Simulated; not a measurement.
## AlN (P6_3mc):Mg_Al-H (0), local modes and isotope shifts

Which modes are local to Mg_Al-H in AlN (P6_3mc), and how do they shift with mass?

Method: plane-wave PAW DFT, LDA; finite-displacement force constants among the atoms nearest to a defect, the others at rest.

**1. The structure**

The cell holds 97 atoms: 47 Al, 48 N, 1 Mg and 1 H. Its edges and angles: a = 10.700 Å, b = 10.700 Å, c = 9.887 Å, α = 90.0°, β = 90.0°, γ = 120.0°. It derives from AlN (space group P6_3mc). Nearest the centre at fractional (0.667, 0.667, 0.499): Mg77 at 0.04 Å, N83 at 1.99 Å, N92 at 1.99 Å, N84 at 1.99 Å, N82 at 2.15 Å, Al86 at 3.04 Å, Al87 at 3.04 Å, N80 at 3.06 Å.

The cell's shortest repeat is 9.9 Å.

**2. Vibrational modes, charge 0**

Displacing only the atoms next to the defect is far cheaper than the whole cell and serves for modes that stay there; each atom costs up to six self-consistent solves.

The 4 atoms nearest to the defect's light atom are displaced in turn, the others stay at rest.

Contents of phon.q0/input.yaml:

```yaml
crystal:
  lattice:
    - [9.26631342, 5.34990855, 0.0]
    - [-9.26631342, 5.34990855, 0.0]
    - [0.0, 0.0, 9.8865429]
  atoms:
    - { symbol: Al, position: [0.00033617388, 0.16699854066, 0.24870733036] }
    - { symbol: Al, position: [0.16679998175, -5.006291e-05, 0.24851482819] }
    - { symbol: Al, position: [0.3337328509, 0.33274772524, 0.24811542267] }
    - { symbol: Al, position: [-9.712409e-05, 0.33406744833, 0.49881212155] }
    - { symbol: Al, position: [0.16620673807, 0.16482631724, 0.49823869118] }
    - { symbol: Al, position: [0.33283520839, -7.309742e-05, 0.49881107765] }
    - { symbol: "N", position: [8.07178e-06, 0.33326731242, 0.18913659085] }
    - { symbol: "N", position: [0.16669878292, 0.16659928106, 0.18968932301] }
    - { symbol: "N", position: [0.33374213029, 0.00073167174, 0.1891361265] }
    - { symbol: "N", position: [0.00267965568, 0.17023079941, 0.43957196592] }
    - { symbol: "N", position: [0.16804076856, 3.399348e-05, 0.43930370161] }
    - { symbol: "N", position: [0.33368626441, 0.33136100611, 0.43969342683] }
    - { symbol: Al, position: [0.00066059171, 0.16732042579, 0.74843856129] }
    - { symbol: Al, position: [0.16622720122, -0.00021476951, 0.74819418469] }
    - { symbol: Al, position: [0.33384433873, 0.33202588279, 0.74967724444] }
    - { symbol: Al, position: [-0.0003503546, 0.3331748697, 0.99831573976] }
    - { symbol: Al, position: [0.16664094495, 0.16646326865, 0.99869927434] }
    - { symbol: Al, position: [0.33347457265, 0.00082336007, 0.99831530589] }
    - { symbol: "N", position: [0.00050030587, 0.33418165709, 0.6896713712] }
    - { symbol: "N", position: [0.16698850137, 0.16687642322, 0.68920994193] }
    - { symbol: "N", position: [0.33331982424, -0.00018163185, 0.68967025733] }
    - { symbol: "N", position: [0.00088984591, 0.16755314994, 0.93923571408] }
    - { symbol: "N", position: [0.16723602195, 0.000609752, 0.93903077333] }
    - { symbol: "N", position: [0.33336939447, 0.33288063469, 0.93971939738] }
    - { symbol: Al, position: [9.831524e-05, 0.66700050684, 0.24838115275] }
    - { symbol: Al, position: [0.16565097464, 0.49898660126, 0.24741437576] }
    - { symbol: Al, position: [0.33366644237, 0.8350122746, 0.24741481562] }
    - { symbol: Al, position: [-0.00082591542, 0.8343413499, 0.4976135785] }
    - { symbol: Al, position: [0.16486695944, 0.66699716099, 0.49960757306] }
    - { symbol: Al, position: [0.32554095919, 0.4884383203, 0.50480609934] }
    - { symbol: "N", position: [0.00166279509, 0.83365383077, 0.18817393816] }
    - { symbol: "N", position: [0.16760673013, 0.6670011097, 0.19019280646] }
    - { symbol: "N", position: [0.33248345203, 0.49877329474, 0.18848293906] }
    - { symbol: "N", position: [-0.00020615895, 0.66699924555, 0.43941813214] }
    - { symbol: "N", position: [0.1675261805, 0.50082614575, 0.43983314558] }
    - { symbol: "N", position: [0.33370217454, 0.83316691863, 0.43983342824] }
    - { symbol: Al, position: [-0.00078386353, 0.66699942254, 0.74803227869] }
    - { symbol: Al, position: [0.16580530078, 0.50035096788, 0.74975523572] }
    - { symbol: Al, position: [0.33245375103, 0.83364853336, 0.74975540509] }
    - { symbol: Al, position: [0.00078421125, 0.83383159206, 0.99794699787] }
    - { symbol: Al, position: [0.16647176216, 0.6669997743, 0.99890751755] }
    - { symbol: Al, position: [0.33180439528, 0.49847799936, 0.99789567906] }
    - { symbol: "N", position: [-0.00017069246, 0.83366077492, 0.68925846736] }
    - { symbol: "N", position: [0.16674022122, 0.66700013207, 0.6899717621] }
    - { symbol: "N", position: [0.33317876481, 0.49964166386, 0.69237833024] }
    - { symbol: "N", position: [0.00045590659, 0.66699918234, 0.93896085399] }
    - { symbol: "N", position: [0.16624304185, 0.50027376966, 0.94003673861] }
    - { symbol: "N", position: [0.33296955709, 0.83372589507, 0.94003628938] }
    - { symbol: Al, position: [0.50033713942, 0.16700078825, 0.24870735035] }
    - { symbol: Al, position: [0.66798632948, 0.0012538261, 0.24811486776] }
    - { symbol: Al, position: [0.83384885667, 0.33404989842, 0.24851557828] }
    - { symbol: Al, position: [0.50140512473, 0.33144368384, 0.49821701838] }
    - { symbol: Al, position: [0.66837950405, 0.16917319404, 0.49823926817] }
    - { symbol: Al, position: [0.83696105897, 0.00255338193, 0.49821853676] }
    - { symbol: "N", position: [0.49931670191, 0.33247978658, 0.18837904536] }
    - { symbol: "N", position: [0.6670985731, 0.16740086722, 0.18968968134] }
    - { symbol: "N", position: [0.83383693746, 0.0015205736, 0.1883786683] }
    - { symbol: "N", position: [0.49944790348, 0.16376669311, 0.43957197443] }
    - { symbol: "N", position: [0.66932625605, 0.00264057433, 0.43969313838] }
    - { symbol: "N", position: [0.83500340627, 0.33396437576, 0.43930424778] }
    - { symbol: Al, position: [0.50033980626, 0.16667980271, 0.74843800281] }
    - { symbol: Al, position: [0.66882025605, 0.00197608113, 0.74968103687] }
    - { symbol: Al, position: [0.83344142399, 0.33421538693, 0.74819466597] }
    - { symbol: Al, position: [0.50035989041, 0.33305779086, 0.99825679711] }
    - { symbol: Al, position: [0.66717628164, 0.16753596815, 0.9987002588] }
    - { symbol: Al, position: [0.83430258283, 0.00094234117, 0.99825675211] }
    - { symbol: "N", position: [0.49983924533, 0.33265816704, 0.6896593856] }
    - { symbol: "N", position: [0.66711168115, 0.16712340668, 0.68921071709] }
    - { symbol: "N", position: [0.83418008719, 0.00134169762, 0.6896611274] }
    - { symbol: "N", position: [0.50033625225, 0.16644694234, 0.93923580528] }
    - { symbol: "N", position: [0.66748781586, 0.00111929058, 0.93972204746] }
    - { symbol: "N", position: [0.83362499176, 0.33338969871, 0.93903157746] }
    - { symbol: Al, position: [0.50229923899, 0.66699978922, 0.23401397571] }
    - { symbol: Al, position: [0.66734992187, 0.49804179015, 0.24839327064] }
    - { symbol: Al, position: [0.83630914656, 0.83595867165, 0.24839127073] }
    - { symbol: Al, position: [0.50411041546, 0.84556504821, 0.50481355641] }
    - { symbol: Mg, position: [0.66480158061, 0.66699775794, 0.49506101811] }
    - { symbol: Al, position: [0.83183049172, 0.49965820877, 0.49761209156] }
    - { symbol: "N", position: [0.50071118845, 0.83522717979, 0.18848345484] }
    - { symbol: "N", position: [0.66928014444, 0.6669993176, 0.18924482098] }
    - { symbol: "N", position: [0.83500805411, 0.50034690921, 0.18817586453] }
    - { symbol: "N", position: [0.47659498566, 0.66699918062, 0.42965319154] }
    - { symbol: "N", position: [0.66503333509, 0.4894764506, 0.43514286253] }
    - { symbol: "N", position: [0.84255727345, 0.8445203667, 0.43514316655] }
    - { symbol: Al, position: [0.50044480704, 0.66699922774, 0.75285894169] }
    - { symbol: Al, position: [0.66627820909, 0.50100667486, 0.74832051982] }
    - { symbol: Al, position: [0.83227140128, 0.83299215039, 0.74832034091] }
    - { symbol: Al, position: [0.5003261801, 0.83551993167, 0.99789514098] }
    - { symbol: Al, position: [0.66863752882, 0.66699965095, 0.99589068776] }
    - { symbol: Al, position: [0.83395195052, 0.50016719348, 0.9979487784] }
    - { symbol: "N", position: [0.50053856411, 0.83436090772, 0.69238255072] }
    - { symbol: "N", position: [0.66434561838, 0.66699936246, 0.69977961591] }
    - { symbol: "N", position: [0.83316696373, 0.50033912501, 0.6892573288] }
    - { symbol: "N", position: [0.498855382, 0.66699992209, 0.94416858662] }
    - { symbol: "N", position: [0.66692864003, 0.49894416789, 0.94019086193] }
    - { symbol: "N", position: [0.83498390984, 0.83505541146, 0.94019070953] }
    - { symbol: H, position: [0.38295028932, 0.66702167224, 0.39905547402] }
  host:
    repeats: [2, 2, 2]
    atoms:
      - { symbol: Al, position: [0.0, 0.33333333, 0.49700755] }
      - { symbol: Al, position: [0.33333333, 0.0, 0.49700755] }
      # ... 10 more atoms of the perfect host
basis:
  ecutwfc: 420
  xc_grid: 2
hamiltonian:
  xc: lda
kpoints:
  mp_grid: { grid: [1, 1, 1] }
scf:
  occupations: { method: fermi_dirac, width: 0.01 }
  max_iter: 80
output: {}
checkpoint:
  read: "../q0.relax_smeared.run"
  write: "../phon.q0.run"
  compress: false
  write_wavefunctions: false
  write_every: 100000
phonons:
  supercell: [1, 1, 1]
  displaced_sites: [29, 75, 81, 96]
```

Run with:

```console
$ dft run input.yaml --threads 4 --pin off --max-ram 8478MiB --backend cpu --events-out ev --progress --plain --runs-dir out
```

Numbers of over 12 decimals in the logs are rounded to 6 here.

The log of the run:

```text
[... repeated set-up lines and file paths are left out, and long positions are rounded to six places ...]
Engine: dft, x86_64-unknown-linux-gnu
Pseudopotentials: kind: paw
Pseudopotential: Al, paw, valence charge 3, recommended cutoff 420 eV (normal), Al.paw
Pseudopotential: N, paw, valence charge 5, recommended cutoff 420 eV (normal), N.paw
Pseudopotential: Mg, paw, valence charge 10, recommended cutoff 420 eV (normal), Mg.paw
Pseudopotential: H, paw, valence charge 1, recommended cutoff 420 eV (normal), H.paw
Functional definition: SPW92
  exchange = slater_x
  correlation = pw_c
Crystal: 97 atoms, lattice volume = 980.230 Å³
Basis set: ecut = 420 eV, 19239 PW (Γ), exchange–correlation on 144×144×144 points (8 copies of the dense FFT grid, shifted against one another)
Bands: 293, of which v1, the nominal top of the filled ones, is band 196 counted from 1 (195 counted from 0)
Symmetry: 1 space group operations
k-points: 1
Non-local potential: Al, projectors of the file, l = 0: 2, l = 1: 2, l = 2: 1
Non-local potential: N, projectors of the file, l = 0: 2, l = 1: 2, l = 2: 1
Non-local potential: Mg, projectors of the file, l = 0: 3, l = 1: 2, l = 2: 1
Non-local potential: H, projectors of the file, l = 0: 2, l = 1: 1
PAW form: soft (Blöchl's): semilocal exchange-correlation on the pseudo side does not see the compensation charge
PAW frozen core: Al, regenerated for the run's functional, and the local potential with it (the file was generated under x = pbe(κ = 0.804, μ = 0.219515), c = pbe(β = 0.066725))
PAW frozen core: N, regenerated for the run's functional, and the local potential with it (the file was generated under x = pbe(κ = 0.804, μ = 0.219515), c = pbe(β = 0.066725))
PAW frozen core: Mg, regenerated for the run's functional, and the local potential with it (the file was generated under x = pbe(κ = 0.804, μ = 0.219515), c = pbe(β = 0.066725))
PAW one-centre angular grid: Al, 110 points (default); XC on 64 Gauss nodes
PAW one-centre angular grid: N, 110 points (default); XC on 64 Gauss nodes
PAW one-centre angular grid: Mg, 110 points (default); XC on 64 Gauss nodes
PAW one-centre angular grid: H, 110 points (default); XC on 64 Gauss nodes
Initial density: read from a saved state, or passed on in memory by an earlier SCF of this step, an earlier step, the calling program or the single point that the run made first
Initial wavefunctions: those read from a saved state, or passed on in memory by an earlier step or the calling program
Functional: x = slater, c = lda
iter 1 solved again at ethr=3.83e-12 eV; its pass at ethr=3.10e-3 eV (dr2=1.50e-8 eV) is discarded
SCF iter   1: F=—  HF=-44114.802902 eV  |F-HF|=—  |Δ(HF+E_count)|=         —  Δρ=1.17e-6  dr2=1.46e-8  ethr=3.83e-12  ⟨swp⟩=2.0  Hψ=814  notcnv=0
preconditioner: auto → Resta (q_TF=auto, 2.342 Å⁻¹)  ε∞=4.1  [insulator: Δε(μ)=4.314 eV  Ē_g=13.176 eV  σ=0.010 eV  W_gap=1.00  n_scr=210 (ndim 8)  ℏωp=23.2 eV  f_vac=0.000  D(μ)=0.00/eV (n_scr^D=0)  ε∞_Penn≈4.1]
SCF iter   2: F=—  HF=-44114.802902 eV  |F-HF|=—  |Δ(HF+E_count)|=   3.22e-9  Δρ=4.26e-7  dr2=2.00e-9  ethr=3.72e-12  ⟨swp⟩=2.0  Hψ=485  notcnv=0
SCF iter   3: F=—  HF=-44114.802902 eV  |F-HF|=—  |Δ(HF+E_count)|=  2.69e-10  Δρ=2.37e-7  dr2=6.69e-10  ethr=1.00e-12  ⟨swp⟩=1.0  Hψ=293  notcnv=0
SCF iter   4: F=-44114.802902 eV  HF=-44114.802902 eV  |F-HF|=1.46e-11  |Δ(HF+E_count)|=  1.24e-10  Δρ=6.24e-8  dr2=3.83e-11  ethr=1.00e-12  ⟨swp⟩=3.0  Hψ=982  notcnv=0
SCF 1 converged in 4 iterations: F = -44114.802902 eV  dr2 = 3.83e-11
[...]
SCF 2 converged in 8 iterations: F = -44114.802827 eV  dr2 = 1.95e-12
[...]
SCF 3 converged in 4 iterations: F = -44114.802822 eV  dr2 = 1.09e-12
[...]
SCF 4 converged in 8 iterations: F = -44114.802845 eV  dr2 = 1.92e-12
[...]
SCF 5 converged in 4 iterations: F = -44114.802839 eV  dr2 = 1.11e-12
[...]
SCF 6 converged in 8 iterations: F = -44114.802831 eV  dr2 = 2.87e-12
[...]
SCF 7 converged in 4 iterations: F = -44114.802831 eV  dr2 = 1.12e-12
[...]
SCF 8 converged in 8 iterations: F = -44114.802830 eV  dr2 = 9.42e-13
[...]
SCF 9 converged in 4 iterations: F = -44114.802827 eV  dr2 = 2.06e-12
[...]
SCF 10 converged in 8 iterations: F = -44114.802871 eV  dr2 = 9.21e-13
[...]
SCF 11 converged in 4 iterations: F = -44114.802870 eV  dr2 = 1.00e-12
[...]
SCF 12 converged in 8 iterations: F = -44114.802884 eV  dr2 = 4.93e-13
[...]
SCF 13 converged in 4 iterations: F = -44114.802880 eV  dr2 = 7.56e-13
[...]
SCF 14 converged in 8 iterations: F = -44114.802797 eV  dr2 = 4.62e-12
[...]
SCF 21 converged in 4 iterations: F = -44114.802842 eV  dr2 = 1.33e-12
[...]
SCF 22 converged in 8 iterations: F = -44114.802822 eV  dr2 = 1.93e-12
[...]
SCF 23 converged in 4 iterations: F = -44114.802822 eV  dr2 = 1.03e-12
[...]
SCF 24 converged in 8 iterations: F = -44114.802830 eV  dr2 = 2.80e-12
[...]
SCF 25 converged in 4 iterations: F = -44114.802831 eV  dr2 = 1.13e-12
SCF converged after 4 iterations
Free energy (F): -44114.802902 eV
Harris-Foulkes:  -44114.802902 eV  (|F-HF|=1.46e-11)
Internal energy: -44114.802902 eV  (E = F + TS)
E sigma→0 (E₀):  -44114.802902 eV
Fermi energy:    9.365665 eV
--- Per-component energies (eV) ---
  E_band       = 393.186185
  E_kinetic    = 7746.862761
  E_local      = -12521.387436  (includes V_loc(G=0)·N_el)
  E_nonlocal   = 2855.359826
  E_hartree    = 4364.273239
  E_xc         = -4841.610354
  E_vxc        = -5202.417389  (∫ρ·V_xc dr)
  E_paw        = -26810.226069  (= ΣΔE_a)
  E_vpaw       = -1213.781141  (= ΣTr[D̂ρ^β])
  E_aug_tail   = 0.003163  (compensation charges beyond the density's cutoff)
  E_ewald      = -14914.689303
  E_core_change = 6.611270  (= ΣΔE_core)
  E_smearing   = -0.000000  (= −TS)
  E_closure    = -0.000000  (closes the sum)
  Σ components = -44114.802902   (vs F -44114.802902, Δ=0.00e0)
--- Forces (eV/Å), atoms counted from 1 ---
  atom   1  Al     0.00012655     0.00026390     0.00002005
  atom   2  Al    -0.00004250     0.00024644     0.00006875
  [... 71 atoms left out ...]
  atom  74  Al     0.00007721     0.00007318    -0.00003395
  atom  75  Al     0.00018639    -0.00012929     0.00032102
  [... 1 atom left out ...]
  atom  77  Mg    -0.00647483    -0.00350518    -0.00442590
  [... 2 atoms left out ...]
  atom  80  N      0.00058487     0.00049885    -0.00090589
  [... 1 atom left out ...]
  atom  82  N      0.00182104     0.00143727     0.00077697
  atom  83  N      0.00035267     0.00041327     0.00019539
  atom  84  N      0.00028211     0.00014430     0.00012571
  [... 1 atom left out ...]
  atom  86  Al    -0.00051618    -0.00023381    -0.00100320
  atom  87  Al    -0.00052110    -0.00033570    -0.00100385
  [... 4 atoms left out ...]
  atom  92  N      0.00050301     0.00037329     0.00107643
  [... 5 atoms left out ...]
  max |Σ_I F_I| component: 1.73e-6 eV/Å
--- Band table (eV) ---
  k-point 0: bands = ["-64.6729", "-32.1549", "-32.0970", "-32.0864", [... 285 left out ...] "17.5564", "17.7853", "17.8069", "17.8892"]
--- Phonons: 24 displaced members + reference (amplitude 0.0025 Å, Σ member SCF iterations 144) ---
  symmetry images taken by strict's conditions (phonons.symmetry_images: auto; settled by no image being taken that strict refuses)
  force constants formed among 4 of 97 sites (Al 29, Al 75, N 81, H 96); the other 93 at rest. The modes move the named sites alone.
  the frequencies, the zero-point energy and the sums are of the block with the acoustic sum rule laid on its rows. Row sums over every site: 1.3e-4 eV/Å² at the most
  transpose residual: 3.2e-4 eV/Å²
  largest component of a force at the reference: 1.8e-3 eV/Å on a named site, 6.5e-3 eV/Å on a site at rest
  frequencies among the named sites at Γ of the cell (cm⁻¹): 326.03 417.19 435.39 438.91 482.07 490.35 520.73 589.23 633.45 975.08 983.93 3089.93
  unstable modes among the named sites: 0
  frequencies as built, with no sum rule (cm⁻¹): 326.03 417.19 435.39 438.91 482.07 490.35 520.73 589.23 633.45 975.07 983.92 3089.93
  zero-point energy: 0.581628 eV/cell   skipped modes (ω ≤ 0): 0
  not written: the harmonic force-constant file, the file of eigenvectors (these modes' are written with the force constants), the density of states and the dispersion, which are of every site
```

Elapsed: 86 s, on 4 threads of Intel Xeon Platinum 8375C at 2.90GHz (Ice Lake), shared host; peak memory 1.2 GiB; 5.2 min of CPU time.

The column dr2 measures how far the density is from self-consistency, as an energy; F and HF (Harris–Foulkes) agree once it is small.

Frequencies (cm⁻¹): 326, 417, 435, 439, 482, 490, 521, 589, 633, 975, 984, 3090.

The highest modes, neighbours within 0.3 cm⁻¹ together, with the atoms that hold the largest share of the mass-weighted motion:

```tsv
mode (cm⁻¹)	modes	mostly on	share
3090	1	H97	0.94
984	1	H97	0.93
975	1	H97	0.96
633	1	N82	0.80
589	1	N82	0.73
521	1	N82 and 2 Al	0.95
490	1	2 Al atoms	0.82
482	1	2 Al atoms	0.98
439	1	N82 and 2 Al	0.97
435	1	2 Al atoms	0.96
417	1	2 Al atoms	0.83
326	1	2 Al atoms	0.80
```

Displacements in the mode at 3090 cm⁻¹, the longest set to 1:

```tsv
atom	x	y	z
H97	-0.82	-0.47	-0.31
N82	0.06	0.03	0.02
```

The same force constants with one atom's mass changed (harmonic; one of equivalent atoms and modes; a selection: the three modes with most weight on each atom were tried, and rows pass where the shift fits the atom's share). 0.113 u is the muon, whose zero-point motion makes the harmonic value poor.

```tsv
atom	mass (u)	new mass (u)	mode (cm⁻¹)	with the new mass (cm⁻¹)	old over new
H97	1.008	0.113	3090	8953	0.345
H97	1.008	0.113	984	2849	0.345
H97	1.008	0.113	975	2866	0.340
H97	1.008	2.014	3090	2256	1.370
H97	1.008	2.014	984	726	1.354
H97	1.008	2.014	975	712	1.370
H97	1.008	3.016	3090	1901	1.625
H97	1.008	3.016	984	625	1.574
H97	1.008	3.016	975	622	1.568
N82	14.007	15.000	634	616	1.028
N82	14.007	15.000	589	575	1.025
N82	14.007	15.000	439	432	1.017
```

**3. Summary of results**

| Quantity | Value |
| --- | --- |
| atoms displaced | 4 |
| highest modes | 3090, 984, 975, 633 cm⁻¹ |
| highest mode lies on | H97, share 0.94 |

In words: The highest mode among the displaced atoms lies at 3090 cm⁻¹, with a share of 0.94 on H97. More than 3 % above the host's highest zone-centre mode (945 cm⁻¹, from a linear-response run of the host's unit cell, which may be at another functional or a lower cutoff, so it is good to some per cent) lie 3090 cm⁻¹ (H97), 984 cm⁻¹ (H97), 975 cm⁻¹ (H97). A mode above the host's spectrum can't spread into the crystal, and holding atoms can only lower the highest mode, so that one is local unless the host has higher modes off the zone centre. In the relaxed cell the nearest neighbours of H97 are N82 at 1.05 Å, Al76 at 1.99 Å and Al30 at 1.99 Å. Deuterium moves the 3090 cm⁻¹ mode to 2256 cm⁻¹, a ratio of 1.370 against √2 = 1.414 for a hydrogen on a fixed wall. These values are harmonic: anharmonicity lowers a free stretch of hydrogen by some per cent, and for hydrogen in a short hydrogen bond or a bridge it is much larger. Limits: harmonic modes at zero temperature, the far atoms held, one cell of 97 atoms sampled at the zone centre, and LDA's own bond lengths, which move frequencies by a few per cent.

[Logs are printed without paths, hosts, clocks, repeated set-up lines and the standing remarks that a program may print on its own settings, such as how far it seeks lower states.]

[Hosts, paths, dates, database ids (printed as entryN), source tags and the programs' standing remarks are cut or masked in the printed files.]

[For some hosts the program warned that the k-mesh of the response run may be too coarse for force constants and the static dielectric constant; such warnings are not shown here.]
